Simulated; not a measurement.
## Nb2NF2 MXene monolayer in a perpendicular field

What dipole does a perpendicular field induce in the Nb2NF2 MXene monolayer? A positive field points along +c.

Main program and level: unnamed code; plane-wave DFT, PBE-D3(BJ), built-in PAW.

**1. The structure**

The cell holds 5 atoms: 2 F, 2 Nb and 1 N. Cell: a = 3.079 Å, b = 3.079 Å, c = 39.956 Å, α = 90.0°, β = 90.0°, γ = 120.0°. Vacuum lies along c.

**2. Relaxation**

The starting cell is a guess, so the in-plane lattice and the atoms are relaxed first, with the slab cut off from its images along the normal.

The input, input.yaml:

```yaml
crystal:
  lattice:
    - [3.079076, 0.0, 0.0]
    - [-1.539538, 2.6665580362, 0.0]
    - [0.0, 0.0, 39.9555570675]
  atoms:
    - { symbol: F, position: [0.3333333333, 0.6666666667, 0.4442435872] }
    - { symbol: Nb, position: [0.6666666667, 0.3333333333, 0.4695931819], spin: 1.0 }
    - { symbol: "N", position: [0.0, 0.0, 0.5] }
    - { symbol: Nb, position: [0.3333333333, 0.6666666667, 0.5304068181], spin: 1.0 }
    - { symbol: F, position: [0.6666666667, 0.3333333333, 0.5557564128] }
  periodic: [true, true, false]
magnetization:
  spin_polarized: true
kpoints:
  mp_grid: { grid: [12, 12, 1] }
hamiltonian:
  xc: pbe
  dispersion: d3bj
scf:
  occupations: { method: fermi_dirac, width: 0.05 }
  convergence: { dr2_threshold: 1.0e-09 }
relax:
  f_tol: 0.004
  max_steps: 90
  cell: {}
output:
  write_potential: true
  write_density: true
  volumetric_format: npy
```

Started as:

```sh
$ dft run input.yaml --threads 4 --pin off --max-ram 6144MiB --backend cpu --events-out ev --progress --plain --runs-dir out
```

Numbers of over 12 decimals in the logs are rounded to 6 here.

Log:

```text
Warning: relax.cell: scf.convergence.dr2_threshold = 1e-9 eV is looser than the 2.39276660776e-10 eV advised for a relaxation that steers and ends on the stress (1e-10 eV for each atom of the cell: 5, times the square of relax.cell.stress_2d_tol = 0.05 N/m over 14.5 Å (the atoms' height at the walk's start and 5 Å past either face), 3.459e-2 GPa, over a crystal's default 0.05). What an SCF threshold leaves in a stress goes as its square root, and in the free energy as the threshold itself, and one threshold admits the most on a small cell: [figures from the program's tests cut] Set scf.convergence.dr2_threshold to 2.39276660776e-10 eV or tighter. [rest of the remark cut]
Engine: dft, x86_64-unknown-linux-gnu
Pseudopotentials: kind: paw
Pseudopotential: F, paw, valence charge 7, recommended cutoff 420 eV (normal), F.paw
Pseudopotential: Nb, paw, valence charge 13, recommended cutoff 420 eV (normal), Nb.paw
Pseudopotential: N, paw, valence charge 5, recommended cutoff 420 eV (normal), N.paw
Functional definition: PBE
  parameter kappa = 0.804
  parameter beta = 0.066725
  exchange = pbe_x(kappa = kappa, mu = beta*pi^2/3)
  correlation = pbe_c(beta = beta)
Crystal: 5 atoms, lattice volume = 328.056 Å³
Basis set: ecut = 420 eV, 6373 PW (Γ), exchange–correlation on 48×48×540 points (8 copies of the dense FFT grid, shifted against one another)
Bands: 29, of which v1, the nominal top of the filled ones, is band 23 counted from 1 (22 counted from 0)
Symmetry: 12 space group operations
Space group: P-3m1 (ITA 164), of the structure as read, at distance tolerance 6.9e-5 Å
Magnetic group: BNS 164.85 (UNI 1315), of the structure as read, at distance tolerance 6.9e-5 Å
k-points: 19 of 144
Non-local potential: F, projectors of the file, l = 0: 2, l = 1: 2, l = 2: 1
Non-local potential: Nb, projectors of the file, l = 0: 3, l = 1: 2, l = 2: 2, l = 3: 1
Non-local potential: N, projectors of the file, l = 0: 2, l = 1: 2, l = 2: 1
PAW form: soft (Blöchl's): semilocal exchange-correlation on the pseudo side does not see the compensation charge
PAW one-centre angular grid: F, 110 points (default); XC on 64 Gauss nodes
PAW one-centre angular grid: Nb, 590 points (default); XC on 64 Gauss nodes
PAW one-centre angular grid: N, 110 points (default); XC on 64 Gauss nodes
Initial density: superposition of atomic densities (neutral atoms: chi_scale 0, normalization atom)
Starting moments: Σ|m| = 2 μB on 2 of 5 sites
Initial wavefunctions: pseudopotential atomic-orbital guess
Functional: x = pbe(κ = 0.804, μ = 0.219515), c = pbe(β = 0.066725)
SCF iter   1: F=—  HF=-11112.593704 eV  |F-HF|=—  |Δ(HF+E_count)|=         —  Δρ=3.68e-2 (↑3.68e-2 ↓3.29e-2)  dr2=2.35e1  dr2_m=8.93e-2  M=1.055 μB ∫|m|=1.067 μB  β_m=0.30  ethr=3.10e-3  ⟨swp⟩=15.1  Hψ=8859  notcnv=0
Mixer restart at iter 1: flushing history
preconditioner: auto → LDOS  [metal: Δε(μ)=0.040 eV  Ē_g=11.273 eV  σ=0.050 eV  W_gap=0.19  n_scr=24 (ndim 8)  ℏωp=10.3 eV  f_vac=0.804  D(μ)=3.43/eV (n_scr^D=16)]
spin=Collinear: LDOS preconditioning applied to the charge; magnetization (m = ρ↑ − ρ↓) channel mixes plain (no charge-response kernel on spin).
SCF iter   2: F=—  HF=-11109.641877 eV  |F-HF|=—  |Δ(HF+E_count)|=    2.95e0  Δρ=2.60e-2 (↑2.60e-2 ↓2.34e-2)  dr2=1.24e1  dr2_m=4.69e-2  M=1.024 μB ∫|m|=1.032 μB  β_m=0.58  ethr=3.10e-3  ⟨swp⟩=3.8  Hψ=2687  notcnv=0  defer=18
SCF iter   3: F=—  HF=-11107.074136 eV  |F-HF|=—  |Δ(HF+E_count)|=    2.57e0  Δρ=5.29e-3 (↑5.28e-3 ↓5.29e-3)  dr2=4.25e-1  dr2_m=4.90e-3  M=0.868 μB ∫|m|=0.871 μB  β_m=0.63  ethr=3.10e-3  ⟨swp⟩=5.4  Hψ=3367  notcnv=0  defer=18
SCF iter   4: F=—  HF=-11107.068336 eV  |F-HF|=—  |Δ(HF+E_count)|=   5.80e-3  Δρ=2.01e-3 (↑1.77e-3 ↓2.01e-3)  dr2=2.89e-2  dr2_m=1.52e-3  M=0.808 μB ∫|m|=0.811 μB  β_m=0.72  ethr=9.45e-4  ⟨swp⟩=3.9  Hψ=2447  notcnv=0  defer=10
SCF iter   5: F=—  HF=-11107.080909 eV  |F-HF|=—  |Δ(HF+E_count)|=         —  Δρ=1.03e-3 (↑9.91e-4 ↓1.03e-3)  dr2=5.57e-3  dr2_m=2.54e-3  M=0.664 μB ∫|m|=0.668 μB  β_m=0.72  ethr=6.42e-5  ⟨swp⟩=5.1  Hψ=3173  notcnv=0  defer=8
SCF iter   6: F=—  HF=-11107.080891 eV  |F-HF|=—  |Δ(HF+E_count)|=   1.76e-5  Δρ=5.33e-4 (↑4.27e-4 ↓5.33e-4)  dr2=4.06e-4  dr2_m=6.07e-4  M=0.630 μB ∫|m|=0.633 μB  β_m=0.86  ethr=1.24e-5  ⟨swp⟩=3.8  Hψ=2469  notcnv=0  defer=7
SCF iter   7: F=—  HF=-11107.081642 eV  |F-HF|=—  |Δ(HF+E_count)|=   7.51e-4  Δρ=1.98e-4 (↑1.98e-4 ↓1.84e-4)  dr2=1.28e-4  dr2_m=8.87e-5  M=0.584 μB ∫|m|=0.587 μB  β_m=0.84  ethr=9.02e-7  ⟨swp⟩=4.0  Hψ=2897  notcnv=0  defer=5
SCF iter   8: F=—  HF=-11107.081697 eV  |F-HF|=—  |Δ(HF+E_count)|=   5.41e-5  Δρ=8.35e-5 (↑8.35e-5 ↓7.90e-5)  dr2=6.18e-6  dr2_m=1.82e-5  M=0.563 μB ∫|m|=0.566 μB  β_m=0.92  ethr=2.84e-7  ⟨swp⟩=3.5  Hψ=2730  notcnv=0  defer=5
SCF iter   9: F=—  HF=-11107.081671 eV  |F-HF|=—  |Δ(HF+E_count)|=   2.59e-5  Δρ=3.00e-5 (↑2.29e-5 ↓3.00e-5)  dr2=2.27e-6  dr2_m=1.42e-6  M=0.542 μB ∫|m|=0.545 μB  β_m=0.96  ethr=1.37e-8  ⟨swp⟩=5.3  Hψ=3379  notcnv=0  defer=5
SCF iter  10: F=—  HF=-11107.081675 eV  |F-HF|=—  |Δ(HF+E_count)|=   4.06e-6  Δρ=1.11e-5 (↑1.11e-5 ↓9.09e-6)  dr2=3.00e-7  dr2_m=2.23e-7  M=0.537 μB ∫|m|=0.540 μB  β_m=0.98  ethr=5.05e-9  ⟨swp⟩=3.6  Hψ=2466  notcnv=0  defer=5
SCF iter  11: F=—  HF=-11107.081676 eV  |F-HF|=—  |Δ(HF+E_count)|=   7.93e-7  Δρ=3.96e-6 (↑3.96e-6 ↓3.19e-6)  dr2=9.04e-8  dr2_m=1.73e-8  M=0.538 μB ∫|m|=0.540 μB  β_m=0.96  ethr=6.68e-10  ⟨swp⟩=4.0  Hψ=2928  notcnv=0  defer=5
SCF iter  12: F=—  HF=-11107.081676 eV  |F-HF|=—  |Δ(HF+E_count)|=   3.67e-7  Δρ=1.32e-6 (↑1.25e-6 ↓1.32e-6)  dr2=1.60e-8  dr2_m=1.56e-9  M=0.537 μB ∫|m|=0.540 μB  β_m=0.87  ethr=2.01e-10  ⟨swp⟩=3.5  Hψ=2472  notcnv=0  defer=5
SCF iter  13: F=—  HF=-11107.081676 eV  |F-HF|=—  |Δ(HF+E_count)|=   5.03e-8  Δρ=5.87e-7 (↑5.87e-7 ↓4.14e-7)  dr2=9.31e-10  dr2_m=4.49e-10  M=0.537 μB ∫|m|=0.540 μB  β_m=0.90  ethr=3.56e-11  ⟨swp⟩=3.7  Hψ=2679  notcnv=0  defer=5
SCF iter  14: F=-11107.081676 eV  HF=-11107.081676 eV  |F-HF|=6.15e-10  |Δ(HF+E_count)|=   1.87e-9  Δρ=1.16e-7 (↑1.16e-7 ↓1.08e-7)  dr2=4.85e-11  dr2_m=2.74e-11  M=0.537 μB ∫|m|=0.540 μB  ethr=2.07e-12  ⟨swp⟩=9.3  Hψ=9435  notcnv=0
SCF 1 converged in 14 iterations: F = -11107.081676 eV  dr2 = 4.85e-11
  greatest PAW one-centre occupation: 0.998 electrons in one spin orbital (limit 2), on the Nb atom at site 3 (counted from 0), in its partial waves of l = 0
[...]
relax step   8: F+E_penalty+E_count = -11109.63549665 eV  Δ(F+E_penalty+E_count) = +5.375e-5 eV  max|allowed force component| = 3.848e-4 eV/Å  Δτ_max = 0.0004 Å  P = +0.002 N/m  Ω = 362.927 Å³  energy of the carried Pulay correction = -1.933e-2 eV  fix = [c, alpha, beta]  reactions: c +0.000 N/m  (6 SCF iters, accepted)
relax step   9: F+E_penalty+E_count = -11109.68032221 eV  Δ(F+E_penalty+E_count) = -4.483e-2 eV  max|allowed force component| = 4.655e-3 eV/Å  Δτ_max = 0.0000 Å  P = +1.033 N/m  Ω = 362.927 Å³  fix = [c, alpha, beta]  reactions: c +0.000 N/m  stress off target by 1.03e0 N/m on what of the cell is left free  SCF on the basis re-selected at this cell (its energy is not comparable with the rows above)  (7 SCF iters)
relax step  10: F+E_penalty+E_count = -11109.68111565 eV  Δ(F+E_penalty+E_count) = -7.934e-4 eV  max|allowed force component| = 2.836e-3 eV/Å  Δτ_max = 0.0077 Å  P = +0.131 N/m  Ω = 365.485 Å³  energy of the carried Pulay correction = -1.515e-3 eV  fix = [c, alpha, beta]  reactions: c +0.000 N/m  (8 SCF iters, accepted)
relax step  11: F+E_penalty+E_count = -11109.68091008 eV  Δ(F+E_penalty+E_count) = +2.056e-4 eV  max|allowed force component| = 2.650e-3 eV/Å  Δτ_max = 0.0017 Å  P = +0.010 N/m  Ω = 365.895 Å³  energy of the carried Pulay correction = -1.766e-3 eV  fix = [c, alpha, beta]  reactions: c +0.000 N/m  (7 SCF iters, accepted)
iter 1 solved again at ethr=7.33e-8 eV; its pass at ethr=3.10e-3 eV (dr2=3.30e-5 eV) is discarded
SCF iter   1: F=—  HF=-11109.682735 eV  |F-HF|=—  |Δ(HF+E_count)|=         —  Δρ=1.76e-5 (↑1.76e-5 ↓1.76e-5)  dr2=6.42e-7  dr2_m=1.25e-11  M=-0.000 μB ∫|m|=0.000 μB  β_m=0.65  ethr=7.33e-8  ⟨swp⟩=8.3  Hψ=14776  notcnv=0
preconditioner: auto → LDOS  [metal: Δε(μ)=0.143 eV  Ē_g=8.845 eV  σ=0.050 eV  W_gap=0.45  n_scr=20 (ndim 8)  ℏωp=9.7 eV  f_vac=0.818  D(μ)=1.59/eV (n_scr^D=10)]
spin=Collinear: LDOS preconditioning applied to the charge; magnetization (m = ρ↑ − ρ↓) channel mixes plain (no charge-response kernel on spin).
SCF iter   2: F=—  HF=-11109.682697 eV  |F-HF|=—  |Δ(HF+E_count)|=   3.75e-5  Δρ=5.96e-6 (↑5.96e-6 ↓5.95e-6)  dr2=1.84e-7  dr2_m=3.73e-12  M=-0.000 μB ∫|m|=0.000 μB  β_m=0.50  ethr=1.43e-9  ⟨swp⟩=3.3  Hψ=2452  notcnv=0
SCF iter   3: F=—  HF=-11109.682715 eV  |F-HF|=—  |Δ(HF+E_count)|=   1.82e-5  Δρ=2.81e-6 (↑2.81e-6 ↓2.81e-6)  dr2=1.36e-8  dr2_m=1.63e-12  M=-0.000 μB ∫|m|=0.000 μB  β_m=0.59  ethr=4.10e-10  ⟨swp⟩=3.1  Hψ=2014  notcnv=0
SCF iter   4: F=—  HF=-11109.682727 eV  |F-HF|=—  |Δ(HF+E_count)|=   1.17e-5  Δρ=7.41e-7 (↑7.39e-7 ↓7.41e-7)  dr2=1.04e-9  dr2_m=3.50e-13  M=-0.000 μB ∫|m|=0.000 μB  β_m=0.59  ethr=3.01e-11  ⟨swp⟩=4.1  Hψ=2804  notcnv=0
SCF iter   5: F=-11109.682729 eV  HF=-11109.682729 eV  |F-HF|=1.92e-7  |Δ(HF+E_count)|=   2.01e-6  Δρ=1.28e-7 (↑1.27e-7 ↓1.28e-7)  dr2=3.83e-11  dr2_m=8.09e-14  M=-0.000 μB ∫|m|=0.000 μB  ethr=2.22e-12  ⟨swp⟩=13.7  Hψ=9856  notcnv=0
the starting moments were not kept: the SCF closed with an absolute magnetisation of 4.1e-7 μB, where they sum to 2 μB in size (2 sites). That is at most 0.1 of that sum. Measured as dr2_m measures the in/out step, that magnetisation stands 2.4e-14 eV from none, at or under the dr2_threshold of 1.0e-9 eV: it is no larger than a step whose dr2_m would equal this threshold.
SCF 12 converged in 5 iterations: F = -11109.682729 eV  dr2 = 3.83e-11
relax step  12: F+E_penalty+E_count = -11109.68272919 eV  Δ(F+E_penalty+E_count) = -1.819e-3 eV  max|allowed force component| = 2.441e-3 eV/Å  Δτ_max = 0.0000 Å  P = +0.025 N/m  Ω = 365.895 Å³  fix = [c, alpha, beta]  reactions: c +0.000 N/m  stress off target by 2.55e-2 N/m on what of the cell is left free  SCF on the basis re-selected at this cell (its energy is not comparable with the rows above)  (5 SCF iters)
basis re-selected at this cell: Δ(F+E_penalty+E_count) = -1.819e-3 eV, ΔP = +0.016 N/m vs the last step (what re-selecting the basis moved, of the pressure what is left beyond the Pulay correction that the steps carried, after the strain that the cell walked since its last selection, with what the two solves' SCF thresholds leave and, on support functions, any second-order correction that the steps lacked; it is no m [...]
WARN: The output density's exchange-correlation potential varies sharply where the density is thin. Do not read a vacuum level from v_tot or v_xc, or from such a field of the output density. On a cell that repeats whose density bears no net charge and no dipole along the vacuum's axis use v_es (v_loc + v_h of the components); under efield.dipole_correction with no amplitude use v_es + v_field, which holds any externa [...]
SCF converged after 5 iterations
Magnetization: -0.0000 μB (22.5000 up, 22.5000 down)
Absolute magnetization: 0.0000 μB (∫|ρ↑−ρ↓|, with the PAW one-centre terms)
Spin contamination: 0.0000 ħ² per cell (⟨S²⟩ above its minimum at these occupations)
Per-site moments (μB) at R_I (Å): [(2.2794276494437727e-9, 0.947267), (-4.863684412041109e-8, 0.880877), (8.601906439079492e-8, 0.880877), (-4.8636844098380446e-8, 0.880877), (2.2794276935942322e-9, 0.947267)]
Free energy (F): -11109.682729 eV
Harris-Foulkes:  -11109.682729 eV  (|F-HF|=1.92e-7)
Internal energy: -11109.669304 eV  (E = F + TS)
E sigma→0 (E₀):  -11109.676017 eV
Entropy (-TS):   -0.013425 eV (-2.685 meV/atom)
Fermi energy:    -3.907921 eV
--- Per-component energies (eV) ---
  E_band       = -1064.989673
  E_kinetic    = 1337.648017
  E_local      = -166161.135951  (includes V_loc(G=0)·N_el)
  E_nonlocal   = 433.123959
  E_hartree    = 82199.597522
  E_xc         = -571.655008
  E_vxc        = -708.196920  (∫ρ·V_xc dr)
  E_paw        = -6674.999857  (= ΣΔE_a)
  E_vpaw       = -365.628466  (= ΣTr[D̂ρ^β])
  E_aug_tail   = 0.004229  (compensation charges beyond the density's cutoff)
  E_ewald      = 78328.901536
  E_disp       = -1.153751  (pairwise vdW)
  E_smearing   = -0.013425  (= −TS)
  E_closure    = -0.000000  (closes the sum)
  Σ components = -11109.682729   (vs F -11109.682729, Δ=0.00e0)
--- Forces (eV/Å), atoms counted from 1 ---
  atom   1  F      0.00000000    -0.00000000    -0.00096408
  atom   2  Nb     0.00000000     0.00000000    -0.00244077
  atom   3  N      0.00000000     0.00000000     0.00000000
  atom   4  Nb    -0.00000000    -0.00000000     0.00244077
  atom   5  F     -0.00000000     0.00000000     0.00096408
  max |Σ_I F_I| component: 1.62e-17 eV/Å
--- 2D stress c σ (N/m, compression-positive) ---
        0.025451       0.000000       0.000000
        0.000000       0.025451       0.000000
        0.000000       0.000000       0.000000
  P = ½ c Tr σ = 0.0255 N/m
--- Band table (eV; the first three rows and the last of 38) ---
  k-point 0 ↑: bands = [... 19 lower, -9.9169, -6.1864, -6.1864, -4.0780, -3.6109, -2.7200, -2.7200, -2.3092, ... 2 higher]
  k-point 1 ↑: bands = [... 19 lower, -9.8859, -6.3235, -6.0542, -4.1294, -3.4364, -2.8298, -2.7268, -2.5429, ... 2 higher]
  k-point 2 ↑: bands = [... 19 lower, -9.8672, -6.6256, -5.6858, -4.3126, -3.3833, -2.6757, -2.5849, -2.4328, ... 2 higher]
  k-point 18 ↓: bands = [... 19 lower, -10.0298, -5.4031, -5.4031, -5.3608, -2.2404, -2.2404, -1.9602, -0.8362, ... 2 higher]
  the weakly bound empty levels are not read free of the cell's end (no_gap_told)
--- Relaxed structure (10 steps of the walk, 8 accepted, 2 SCFs on fresh bases) ---
  F+E_penalty+E_count = -11109.68272919 eV   max|allowed force component| = 2.441e-3 eV/Å   (the final SCF, on the basis selected at the relaxed cell)
  cell:  # Å, volume = 365.8950 Å³
    - [3.251804, 0, 0]
    - [-1.625902, 2.816145, 0]
    - [0, 0, 39.9555570675]
  atoms:
    - { symbol: F, position: [0.333333, 0.666667, 0.441436] }
    - { symbol: Nb, position: [0.666667, 0.333333, 0.474532] }
    - { symbol: N, position: [0, 0, 0.5] }
    - { symbol: Nb, position: [0.333333, 0.666667, 0.525468] }
    - { symbol: F, position: [0.666667, 0.333333, 0.558564] }
```

Elapsed: 82 s, on 4 threads of Intel Xeon Platinum 8375C at 2.90GHz (Ice Lake), shared host; peak memory 0.99 GiB; 5.2 min of CPU time.

Relaxation path:

| step | energy less that of the first step (eV) | largest force component (eV/Å) | volume (Å³) |
| --- | --- | --- | --- |
| 1 | 0.0000 | 5.9668 | 328.06 |
| 2 | -2.1415 | 3.3912 | 341.83 |
| 3 | -2.0488 | 4.0039 | 352.71 |
| 4 | -2.5368 | 0.4523 | 355.97 |
| 5 | -2.5531 | 0.0557 | 360.80 |
| 6 | -2.5539 | 0.0069 | 362.81 |
| 7 | -2.5538 | 0.0159 | 362.90 |
| 8 | -2.5538 | 0.0004 | 362.93 |
| 9* | -2.5986 | 0.0047 | 362.93 |
| 10 | -2.5994 | 0.0028 | 365.48 |
| 11 | -2.5992 | 0.0027 | 365.90 |
| 12* | -2.6011 | 0.0024 | 365.90 |

Relaxation steps marked * repeat the geometry before them on a plane-wave basis chosen anew for their cell, so energy and pressure can jump there. Relaxation steps 3, 7 were tried and not accepted.

Forces are held to the 12 operations that the run works with; a distortion that breaks them can't arise in this run.

| cell as run | before | after | change |
| --- | --- | --- | --- |
| a (Å) | 3.079 | 3.252 | +5.6 % |
| b (Å) | 3.079 | 3.252 | +5.6 % |

The atoms that moved most (Å, along periodic axes as changes of fractional coordinates times the final cell, across vacuum about the mean position):

| atom | dx | dy | dz | length |
| --- | --- | --- | --- | --- |
| Nb4 | 0.000 | 0.000 | -0.197 | 0.197 |
| Nb2 | 0.000 | 0.000 | 0.197 | 0.197 |
| F1 | 0.000 | 0.000 | -0.112 | 0.112 |
| F5 | 0.000 | 0.000 | 0.112 | 0.112 |

Final coordinates:

```xyz
5
Lattice="3.2518 0.0000 0.0000 -1.6259 2.8161 0.0000 0.0000 0.0000 39.9556" Properties=species:S:1:pos:R:3
F     0.0000    1.8774   17.6378
Nb    1.6259    0.9387   18.9602
N     0.0000    0.0000   19.9778
Nb    0.0000    1.8774   20.9953
F     1.6259    0.9387   22.3177
```

This step gave:

* energy at zero smearing: -11109.6760 eV

The lattice constant a goes from 3.079 to 3.252 Å.

[end of part 1 of 3]

[Logs are printed without paths, hosts, clocks, repeated set-up lines and the standing remarks that a program may print on its own settings, such as how far it seeks lower states.]

[Hosts, paths, dates, database ids (printed as entryN), source tags and the programs' standing remarks are cut or masked in the printed files.]

[Maps of the electrostatic potential energy from the program leave out the sawtooth potential of an applied field or a dipole correction, so their vacuum need not be flat; planar profiles and work functions include it.]
